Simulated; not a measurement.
```json
{"subject": "The 2H-WTe2 bilayer (2H stacking) under a gate", "lattice_ang": [[3.5048, 0.0, 0.0], [-1.7524, 3.0352, -0.0], [0.0, 0.0, 51.8161]], "atoms": [["Te", 0.3333, 0.6667, 0.3985], ["W", 0.0, 1.0, 0.4337], ["Te", 0.3333, 0.6667, 0.469], ["Te", 0.0, 1.0, 0.531], ["W", 0.3333, 0.6667, 0.5663], ["Te", 0.0, 1.0, 0.6015]], "method": "plane-wave DFT, PBE-D3(BJ), built-in PAW (and 1 further level or step)", "program": "unnamed code", "settings_of_one_run": "cutoff 420 eV, 48×48×1 k-mesh, Fermi-Dirac occupations, smearing width 0.02585 eV, 2 layers, stack 2H-WTe2 bilayer (2H stacking), gates one, above, added electrons 0, PAW set soft 2, distance from the layer to a gate 5 Å", "cost": "12 runs, 48 min in all on 4 threads of Intel Xeon Platinum 8488C (Sapphire Rapids), shared host (the runs of this entry)", "notes": "The program’s warnings: xc potential rough in thin density. Spin-orbit coupling is left out, which matters for the bands of elements this heavy.", "results": {"gap_with_uncharged_gates": "0.971 eV", "gate_voltage_at_10x1e13_holes_per_cm2": "-7.55 V", "gate_voltage_at_10x1e13_electrons_per_cm2": "+7.03 V", "total_capacitance_near_8x1e13_holes_per_cm2": "2.25 µF/cm²"}}
```

[Logs are printed without paths, hosts, clocks, repeated set-up lines and the standing remarks that a program may print on its own settings, such as how far it seeks lower states.]

[Hosts, paths, dates, database ids (printed as entryN), source tags and the programs' standing remarks are cut or masked in the printed files.]

[Maps of the electrostatic potential energy from the program leave out the sawtooth potential of an applied field or a dipole correction, so their vacuum need not be flat; planar profiles and work functions include it.]
